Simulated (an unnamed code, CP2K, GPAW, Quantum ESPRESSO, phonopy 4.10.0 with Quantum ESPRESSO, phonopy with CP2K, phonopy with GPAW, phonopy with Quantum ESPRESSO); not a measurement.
**KVS3 (Pm-3m): frozen phonons in the unit cell**

Wanted: relaxed cell and Γ modes of KVS3 (Pm-3m), from more than one program.

Calculated with Quantum ESPRESSO 7.5; DFT LDA, plane waves, GBRV ultrasoft pseudopotentials (first level).

The structure was built from a prototype and need not be the compound's stable phase.

## Step 1: The starting structure

Symmetry: Pm-3m, No. 221, cubic system. The conventional cell has a = 4.665 Å, b = 4.665 Å, c = 4.665 Å, α = 90.00°, β = 90.00°, γ = 90.00°. Nearest to K lie 12 S at 3.30 Å. Nearest to V lie 6 S at 2.33 Å. S has 2 V at 2.33 Å and 4 K at 3.30 Å nearest. Farther neighbours and most contacts between anions are not listed.

## Step 2: A first look

A cheap run with smearing and empty bands tells whether the crystal has a gap, which sets the smearing width and the k meshes later on.

This step: DFT LDA, scalar-relativistic, plane waves, PAW; PAW set soft_1 (unnamed code).

input.yaml

```yaml
crystal:
  lattice:
    - [4.6648, 0.0, 0.0]
    - [0.0, 4.6648, 0.0]
    - [0.0, 0.0, 4.6648]
  atoms:
    - { symbol: K, position: [0.0, 0.0, 0.0] }
    - { symbol: V, position: [0.5, 0.5, 0.5] }
    - { symbol: S, position: [0.5, 0.5, 0.0] }
    - { symbol: S, position: [0.5, 0.0, 0.5] }
    - { symbol: S, position: [0.0, 0.5, 0.5] }
kpoints:
  mp_grid: { grid: [4, 4, 4] }
hamiltonian:
  xc: lda
  pseudopotentials: { kind: paw, paw: { folder: soft_1 }, xc_functional: pbe }
scf:
  occupations: { method: gaussian, width: 0.1 }
output:
  forces: true
  stress: true
  eigenvalues: true
```

Started as:

```bash
$ dft run input.yaml --threads 4 --pin off --max-ram 9216MiB --backend cpu --events-out ev --progress --plain --runs-dir out
```

Numbers of over 12 decimals in the logs are rounded to 6 here.

Output:

```text
Engine: dft, aarch64-unknown-linux-gnu
Pseudopotentials: kind: paw
Pseudopotential: K, paw, valence charge 9, recommended cutoff 420 eV (normal), soft_1/K.paw
Pseudopotential: V, paw, valence charge 13, recommended cutoff 420 eV (normal), soft_1/V.paw
Pseudopotential: S, paw, valence charge 6, recommended cutoff 420 eV (normal), soft_1/S.paw
Functional definition: SPW92
  exchange = slater_x
  correlation = pw_c
Crystal: 5 atoms, lattice volume = 101.508 Å³
Basis set: ecut = 420 eV, 1935 PW (Γ)
Bands: 25, of which v1, the nominal top of the filled ones, is band 20 counted from 1 (19 counted from 0)
Symmetry: 48 space group operations
Space group: Pm-3m (ITA 221), of the structure as read, at distance tolerance 4.7e-5 Å
k-points: 10 of 64
Non-local potential: K, projectors of the file, l = 0: 3, l = 1: 2, l = 2: 2
Non-local potential: V, projectors of the file, l = 0: 3, l = 1: 2, l = 2: 3, l = 3: 1
[...]
--- Forces (eV/Å), atoms counted from 1 ---
  atom   1  K     -0.00000000     0.00000000     0.00000000
  atom   2  V      0.00000000     0.00000000    -0.00000000
  atom   3  S      0.00000000     0.00000000     0.00000000
  atom   4  S     -0.00000000    -0.00000000     0.00000000
  atom   5  S      0.00000000     0.00000000     0.00000000
  max |Σ_I F_I| component: 9.85e-29 eV/Å
--- Stress (GPa, compression-positive) ---
       -5.239483       0.000000       0.000000
        0.000000      -5.239483       0.000000
        0.000000       0.000000      -5.239483
  P = ⅓ Tr σ = -5.2395 GPa (-52.395 kbar)
--- Band table (eV; the first three rows and the last of 10) ---
  k-point 0: bands = [... 16 lower, 5.7373, 5.8271, 5.8271, 5.8271, 6.6277, 6.6277, 6.6277, 7.0980, ... 6 higher]
  k-point 1: bands = [... 16 lower, 5.1614, 5.3489, 5.8482, 6.2373, 6.2373, 7.1221, 7.3005, 7.3005, ... 6 higher]
  k-point 2: bands = [... 16 lower, 4.3458, 5.0272, 5.8696, 6.2143, 6.2143, 7.1357, 7.8192, 7.8192, ... 6 higher]
  k-point 9: bands = [... 16 lower, 2.7211, 7.2493, 7.2493, 7.2493, 7.7743, 7.7743, 7.7743, 11.1825, ... 6 higher]
[key lines of the parts left out:]
SCF converged after 7 iterations
Free energy (F): -6969.365559 eV
Fermi energy:    6.854560 eV
```

It took 0.7 s on 4 threads of Arm Neoverse V2, shared host; peak memory 0.35 GiB.

Numbers from this step:

```
pressure          : -5.239 GPa
volume per atom   : 20.30 Å³
gap on the k-mesh : 0 eV
```

No gap opens on this mesh, so smearing is kept; the start stands at -5.2 GPa.

## Step 3: Relaxing the cell, Quantum ESPRESSO LDA

A level has its own equilibrium cell, which is sought here; levels that aren't relaxed below take the first one's cell. Plane waves with GBRV ultrasoft potentials: the basis doesn't move with the atoms and converges with the cutoff.

This step: DFT LDA, plane waves, GBRV ultrasoft pseudopotentials (Quantum ESPRESSO 7.5).

relax.py

```python
import os
import numpy as np
from ase.io import read, write
from ase.calculators.espresso import Espresso, EspressoProfile
from ase.constraints import FixSymmetry
from ase.optimize import BFGS
from ase.filters import FrechetCellFilter

def calculator(label):
    return Espresso(profile=EspressoProfile(command='mpirun -n 4 pw.x -nk 4', pseudo_dir=os.path.abspath('pseudo')), directory=label,
                    pseudopotentials={'K': 'K.upf', 'V': 'V.upf', 'S': 'S.upf'}, kpts=(8, 8, 8),
                    input_data=dict(ecutwfc=54.0, ecutrho=324.0, occupations='smearing', smearing='fd', degauss=0.00735, conv_thr=1e-10,
                                    mixing_beta=0.7, electron_maxstep=200, tprnfor=True, tstress=True, disk_io='none'))

atoms = read('POSCAR')
atoms.set_constraint(FixSymmetry(atoms, symprec=1e-3))
atoms.calc = calculator('relax')
opt = BFGS(FrechetCellFilter(atoms), trajectory='relax.traj')
if not opt.run(fmax=0.002, steps=80):
    raise RuntimeError('relaxation not converged')
print('cell', atoms.cell.cellpar().round(4), 'volume per atom', round(atoms.get_volume() / len(atoms), 4))
```

POSCAR

```
K  V  S 
 1.0000000000000000
     4.6647999999999996    0.0000000000000000    0.0000000000000000
     0.0000000000000000    4.6647999999999996    0.0000000000000000
     0.0000000000000000    0.0000000000000000    4.6647999999999996
 K   V   S  
   1   1   3
Direct
  0.0000000000000000  0.0000000000000000  0.0000000000000000
  0.5000000000000000  0.5000000000000000  0.5000000000000000
  0.5000000000000000  0.5000000000000000  0.0000000000000000
  0.5000000000000000  0.0000000000000000  0.5000000000000000
  0.0000000000000000  0.5000000000000000  0.5000000000000000
```

Started as:

```bash
$ python relax.py
```

Output:

```text
[clock times left out]
Step          Energy          fmax
BFGS:    0    -3736.307118        0.632996
BFGS:    1    -3736.323563        0.585355
BFGS:    2    -3736.414180        0.053002
BFGS:    3    -3736.414925        0.004116
BFGS:    4    -3736.414923        0.000279
cell [ 4.5618  4.5618  4.5618 90.     90.     90.    ] volume per atom 18.9868
```

Relaxation path:

| step | energy less that of the first step (eV) | volume (Å³) |
| --- | --- | --- |
| 1 | 0.0000 | 101.51 |
| 2 | -0.0164 | 100.96 |
| 3 | -0.1071 | 94.45 |
| 4 | -0.1078 | 94.97 |
| 5 | -0.1078 | 94.93 |

| conventional cell, symmetrised | before | after | change |
| --- | --- | --- | --- |
| a (Å) | 4.665 | 4.562 | -2.2 % |
| b (Å) | 4.665 | 4.562 | -2.2 % |
| c (Å) | 4.665 | 4.562 | -2.2 % |
| volume (Å³/atom) | 20.30 | 18.99 | -6.5 % |

The relaxed structure:

```
K V S
1.0
     4.56184    0.00000    0.00000
     0.00000    4.56184    0.00000
     0.00000    0.00000    4.56184
K V S
1 1 3
Direct
  0.00000 0.00000 0.00000
  0.50000 0.50000 0.50000
  0.50000 0.50000 0.00000
  0.50000 0.00000 0.50000
  0.00000 0.50000 0.50000
```

Numbers from this step:

```
volume per atom : 18.99 Å³
```

The cutoff is raised for this step, since the stress converges more slowly than the forces and a low one would shrink the cell.

## Step 4: Displaced cells, Quantum ESPRESSO LDA (own cell)

At the zone centre all cells move alike, so single atoms of the unit cell are moved, by 0.02 Å along the few directions that symmetry leaves unlike.

forces.py

```python
import os
import numpy as np
from ase.io import read, write
from ase.calculators.espresso import Espresso, EspressoProfile
from glob import glob

def calculator(label):
    return Espresso(profile=EspressoProfile(command='mpirun -n 4 pw.x -nk 4', pseudo_dir=os.path.abspath('pseudo')), directory=label,
                    pseudopotentials={'K': 'K.upf', 'V': 'V.upf', 'S': 'S.upf'}, kpts=(8, 8, 8),
                    input_data=dict(ecutwfc=40.0, ecutrho=240.0, occupations='smearing', smearing='fd', degauss=0.00735, conv_thr=1e-10,
                                    mixing_beta=0.7, electron_maxstep=200, tprnfor=True, tstress=False, disk_io='none'))

forces = []
for name in sorted(glob('POSCAR-*')):
    atoms = read(name, format='vasp')
    atoms.calc = calculator(name.replace('POSCAR', 'disp'))
    forces.append(atoms.get_forces())
    print(name, 'energy', round(atoms.get_potential_energy(), 6), 'eV  largest force', round(float(abs(forces[-1]).max()), 5), 'eV/A', flush=True)
np.save('forces.npy', np.array(forces))
```

POSCAR

```
K  V  S 
 1.0000000000000000
     4.5618446000000006    0.0000000000000000    0.0000000000000000
     0.0000000000000000    4.5618446000000006    0.0000000000000000
     0.0000000000000000    0.0000000000000000    4.5618446000000006
 K   V   S  
   1   1   3
Direct
  0.0000000000000000  0.0000000000000000  0.0000000000000000
  0.5000000000000000  0.5000000000000000  0.5000000000000000
  0.5000000000000000  0.5000000000000000  0.0000000000000000
  0.5000000000000000  0.0000000000000000  0.5000000000000000
  0.0000000000000000  0.5000000000000000  0.5000000000000000
```

displace.py

```python
import phonopy
from phonopy.interface.calculator import read_crystal_structure, write_supercells_with_displacements

cell, info = read_crystal_structure('POSCAR', interface_mode='vasp')
ph = phonopy.Phonopy(cell, supercell_matrix=[1, 1, 1], primitive_matrix='P')
ph.generate_displacements(distance=0.02)
write_supercells_with_displacements('vasp', ph.supercell, ph.supercells_with_displacements)
ph.save('phonopy_disp.yaml')
print(len(ph.supercells_with_displacements), 'displaced supercells of', len(ph.supercell), 'atoms')
```

Started as:

```bash
$ python displace.py
$ python forces.py
```

Output:

```text
POSCAR-001 energy -3736.380863 eV  largest force 0.03994 eV/A
POSCAR-002 energy -3736.381125 eV  largest force 0.07879 eV/A
POSCAR-003 energy -3736.379944 eV  largest force 0.15432 eV/A
```

The largest force components lie between 0.040 and 0.15 eV/Å. The forces are taken at 40 Ry, well under the cutoff of the relaxation, so they carry a larger basis error.

## Step 5: From forces to phonons, Quantum ESPRESSO LDA (own cell)

Forces over shifts give the constants, symmetry fills in the rest, and the drift of the forces is removed so that the acoustic modes vanish at Γ.

phonons.py

```python
import numpy as np
import phonopy

ph = phonopy.load('phonopy_disp.yaml', produce_fc=False, is_nac=False)
f = np.load('forces.npy')
ph.forces = f - f.mean(axis=1, keepdims=True)
ph.produce_force_constants()
ph.symmetrize_force_constants()
ph.run_qpoints([[0, 0, 0]])
print('THz', np.round(ph.qpoints.frequencies[0], 3))
ph.set_irreps([0, 0, 0], degeneracy_tolerance=0.05)
ph.show_irreps()
```

Started as:

```bash
$ python phonons.py
```

Output:

```text
THz [-1.834 -1.834 -1.834 -0.    -0.     0.     3.93   3.93   3.93   4.154
  4.154  4.154 10.394 10.394 10.394]

-------------------------------
  Irreducible representations
-------------------------------
q-point: [0. 0. 0.]
Point group: m-3m
Point group at q-point: m-3m

Original rotation matrices:

     1         2         3         4         5         6
 --------  --------  --------  --------  --------  --------
  1  0  0  -1  0  0   0 -1  0   0  1  0  -1  0  0   1  0  0
  0  1  0   0 -1  0   1  0  0  -1  0  0   0 -1  0   0  1  0
  0  0  1   0  0 -1   0  0  1   0  0 -1   0  0  1   0  0 -1

     7         8         9        10        11        12
 --------  --------  --------  --------  --------  --------
  0  1  0   0 -1  0   1  0  0  -1  0  0   0 -1  0   0  1  0
 -1  0  0   1  0  0   0 -1  0   0  1  0  -1  0  0   1  0  0
  0  0  1   0  0 -1   0  0 -1   0  0  1   0  0 -1   0  0  1

    13        14        15        16        17        18
 --------  --------  --------  --------  --------  --------
 -1  0  0   1  0  0   0  1  0   0 -1  0   0  0  1   0  0 -1
  0  1  0   0 -1  0   1  0  0  -1  0  0   1  0  0  -1  0  0
  0  0 -1   0  0  1   0  0 -1   0  0  1   0  1  0   0 -1  0

    19        20        21        22        23        24
 --------  --------  --------  --------  --------  --------
  0  0  1   0  0 -1   0  0  1   0  0 -1   0  0  1   0  0 -1
  0 -1  0   0  1  0  -1  0  0   1  0  0   0  1  0   0 -1  0
  1  0  0  -1  0  0   0 -1  0   0  1  0  -1  0  0   1  0  0

    25        26        27        28        29        30
 --------  --------  --------  --------  --------  --------
  0  0 -1   0  0  1   0  0 -1   0  0  1   0  0 -1   0  0  1
  1  0  0  -1  0  0   0 -1  0   0  1  0  -1  0  0   1  0  0
  0 -1  0   0  1  0  -1  0  0   1  0  0   0  1  0   0 -1  0

    31        32        33        34        35        36
 --------  --------  --------  --------  --------  --------
  0  0 -1   0  0  1   0  1  0   0 -1  0   1  0  0  -1  0  0
[...]
37        38        39        40        41        42
 --------  --------  --------  --------  --------  --------
[...]
43        44        45        46        47        48
 --------  --------  --------  --------  --------  --------
[...]
Transformation matrix:

 1.000  0.000  0.000
 0.000  1.000  0.000
 0.000  0.000  1.000

Rotation matrices after transformation matrix:

     E         i        C4        S4       C4^2       sgh
 --------  --------  --------  --------  --------  --------
[...]
C4        S4       C4^2       sgh       C2        sgd
 --------  --------  --------  --------  --------  --------
[...]
C4^2       sgh       C2        sgd       C3        S6
 --------  --------  --------  --------  --------  --------
[...]
C2        sgd       C3        S6        C4        S4
 --------  --------  --------  --------  --------  --------
[...]
C3        S6        C2        sgd       C3        S6
 --------  --------  --------  --------  --------  --------
[...]
C4        S4        C3        S6        C4        S4
 --------  --------  --------  --------  --------  --------
[...]
0  1  0   0 -1  0   0  0  1   0  0 -1   0  0  1   0  0 -1
  1  0  0  -1  0  0   1  0  0  -1  0  0   0 -1  0   0  1  0

    C3        S6        C2        sgd       C3        S6
 --------  --------  --------  --------  --------  --------
  0 -1  0   0  1  0  -1  0  0   1  0  0   0 -1  0   0  1  0
  0  0  1   0  0 -1   0  0  1   0  0 -1   0  0 -1   0  0  1
 -1  0  0   1  0  0   0  1  0   0 -1  0   1  0  0  -1  0  0

    C2        sgd       C3        S6        C4        S4
 --------  --------  --------  --------  --------  --------
 -1  0  0   1  0  0   0  1  0   0 -1  0   1  0  0  -1  0  0
  0  0 -1   0  0  1   0  0 -1   0  0  1   0  0 -1   0  0  1
  0 -1  0   0  1  0  -1  0  0   1  0  0   0  1  0   0 -1  0

Character table:

  1 (  -1.834): T1u
    ( 3,   0.0) ( 3, 180.0) ( 1,   0.0) ( 1, 180.0) ( 1, 180.0) ( 1,   0.0)
    ( 1,   0.0) ( 1, 180.0) ( 1, 180.0) ( 1,   0.0) ( 1, 180.0) ( 1,   0.0)
    ( 1, 180.0) ( 1,   0.0) ( 1, 180.0) ( 1,   0.0) ( 0,   0.0) ( 0,   0.0)
    ( 1, 180.0) ( 1,   0.0) ( 0,   0.0) ( 0,   0.0) ( 1,   0.0) ( 1, 180.0)
    ( 0,   0.0) ( 0,   0.0) ( 1, 180.0) ( 1,   0.0) ( 0,   0.0) ( 0,   0.0)
    ( 1,   0.0) ( 1, 180.0) ( 0,   0.0) ( 0,   0.0) ( 1,   0.0) ( 1, 180.0)
    ( 0,   0.0) ( 0,   0.0) ( 1, 180.0) ( 1,   0.0) ( 0,   0.0) ( 0,   0.0)
    ( 1, 180.0) ( 1,   0.0) ( 0,   0.0) ( 0,   0.0) ( 1,   0.0) ( 1, 180.0)

  4 (  -0.000): T1u
    ( 3,   0.0) ( 3, 180.0) ( 1,   0.0) ( 1, 180.0) ( 1, 180.0) ( 1,   0.0)
    ( 1,   0.0) ( 1, 180.0) ( 1, 180.0) ( 1,   0.0) ( 1, 180.0) ( 1,   0.0)
    ( 1, 180.0) ( 1,   0.0) ( 1, 180.0) ( 1,   0.0) ( 0,   0.0) ( 0,   0.0)
    ( 1, 180.0) ( 1,   0.0) ( 0,   0.0) ( 0,   0.0) ( 1,   0.0) ( 1, 180.0)
    ( 0,   0.0) ( 0,   0.0) ( 1, 180.0) ( 1,   0.0) ( 0,   0.0) ( 0,   0.0)
    ( 1,   0.0) ( 1, 180.0) ( 0,   0.0) ( 0,   0.0) ( 1,   0.0) ( 1, 180.0)
    ( 0,   0.0) ( 0,   0.0) ( 1, 180.0) ( 1,   0.0) ( 0,   0.0) ( 0,   0.0)
    ( 1, 180.0) ( 1,   0.0) ( 0,   0.0) ( 0,   0.0) ( 1,   0.0) ( 1, 180.0)

  7 (   3.930): T2u
[...]
10 (   4.154): T1u
[...]
13 (  10.394): T1u
    ( 3,   0.0) ( 3, 180.0) ( 1,   0.0) ( 1, 180.0) ( 1, 180.0) ( 1,   0.0)
    ( 1,   0.0) ( 1, 180.0) ( 1, 180.0) ( 1,   0.0) ( 1, 180.0) ( 1,   0.0)
    ( 1, 180.0) ( 1,   0.0) ( 1, 180.0) ( 1,   0.0) ( 0,   0.0) ( 0,   0.0)
    ( 1, 180.0) ( 1,   0.0) ( 0,   0.0) ( 0,   0.0) ( 1,   0.0) ( 1, 180.0)
    ( 0,   0.0) ( 0,   0.0) ( 1, 180.0) ( 1,   0.0) ( 0,   0.0) ( 0,   0.0)
    ( 1,   0.0) ( 1, 180.0) ( 0,   0.0) ( 0,   0.0) ( 1,   0.0) ( 1, 180.0)
    ( 0,   0.0) ( 0,   0.0) ( 1, 180.0) ( 1,   0.0) ( 0,   0.0) ( 0,   0.0)
    ( 1, 180.0) ( 1,   0.0) ( 0,   0.0) ( 0,   0.0) ( 1,   0.0) ( 1, 180.0)
```

Numbers from this step:

| Quantity | Value |
| --- | --- |
| highest optical zone-centre mode (no LO-TO term) | 346.7 cm⁻¹ |
| lowest optical zone-centre mode | -61.18 cm⁻¹ |

No LO-TO term; unit eigenvectors of the mass-weighted matrix. The modes at Γ (shares of kinetic energy by element, %) (negative means imaginary):

```csv
mode,frequency (cm⁻¹),symmetry,K %,V %,S %
1,-61.2,T1u,6,66,28
2,-61.2,T1u,6,66,28
3,-61.2,T1u,6,66,28
4,0.0,T1u,21,27,52
5,0.0,T1u,21,27,52
6,0.0,T1u,21,27,52
7,131.1,T2u,0,0,100
8,131.1,T2u,0,0,100
9,131.1,T2u,0,0,100
10,138.6,T1u,73,0,27
11,138.6,T1u,73,0,27
12,138.6,T1u,73,0,27
13,346.7,T1u,0,7,93
14,346.7,T1u,0,7,93
15,346.7,T1u,0,7,93
```

Displacements in mode 1 (-61.2 cm⁻¹), the largest set to 1:
```
K1  -0.35 -0.03  0.05
V2   1.00  0.08 -0.13
S3  -0.58 -0.05  0.00
S4  -0.58  0.00  0.08
S5  -0.01 -0.05  0.08
```

Displacements in mode 14 (346.7 cm⁻¹), the largest set to 1:
```
K1   0.00  0.01  0.04
V2   0.00 -0.07 -0.23
S3   0.00 -0.10  1.00
S4   0.00  0.30 -0.34
S5   0.00 -0.10 -0.34
```

The lowest optical mode at Γ is imaginary, 61i cm⁻¹.

## Step 6: Displaced cells, GPAW LDA

Plane waves don't move with the atoms and converge with the cutoff; the PAW setups add fixed atomic parts.

This step: DFT LDA, scalar-relativistic, plane waves, GPAW PAW setups (GPAW 26.7.0).

forces.py

```python
import os
import numpy as np
from ase.io import read, write
from gpaw import GPAW, PW, FermiDirac
from glob import glob
from ase.parallel import parprint, world

def calculator(label):
    return GPAW(mode=PW(600), xc='LDA', kpts={'size': (8, 8, 8), 'gamma': True}, occupations=FermiDirac(0.1),
                convergence={'forces': 1e-4, 'density': 1e-7}, maxiter=200, txt=label + '.txt')

forces = []
for name in sorted(glob('POSCAR-*')):
    atoms = read(name, format='vasp')
    atoms.calc = calculator(name.replace('POSCAR', 'disp'))
    forces.append(atoms.get_forces())
    parprint(name, 'energy', round(atoms.get_potential_energy(), 6), 'eV  largest force', round(float(abs(forces[-1]).max()), 5), 'eV/A', flush=True)
if world.rank == 0:
    np.save('forces.npy', np.array(forces))
```

POSCAR is that of step 4.

displace.py is that of step 4.

Started as:

```bash
$ python displace.py
$ mpirun -n 4 gpaw python forces.py
```

Output:

```text
POSCAR-001 energy -29.046702 eV  largest force 0.03986 eV/A
POSCAR-002 energy -29.046907 eV  largest force 0.07424 eV/A
POSCAR-003 energy -29.045777 eV  largest force 0.15148 eV/A
```

Numbers from this step:

```yaml
net_force_left_over_by_displaced_cell: 0, 0, 1.00e-5 eV/Å
```

The largest force components lie between 0.040 and 0.15 eV/Å.

[end of part 1 of 2]

[Host names and launcher messages were left out of these logs when they were recorded.]

[Logs are printed without paths, hosts, clocks, repeated set-up lines and the standing remarks that a program may print on its own settings, such as how far it seeks lower states.]

[Hosts, paths, dates, database ids (printed as entryN), source tags and the programs' standing remarks are cut or masked in the printed files.]
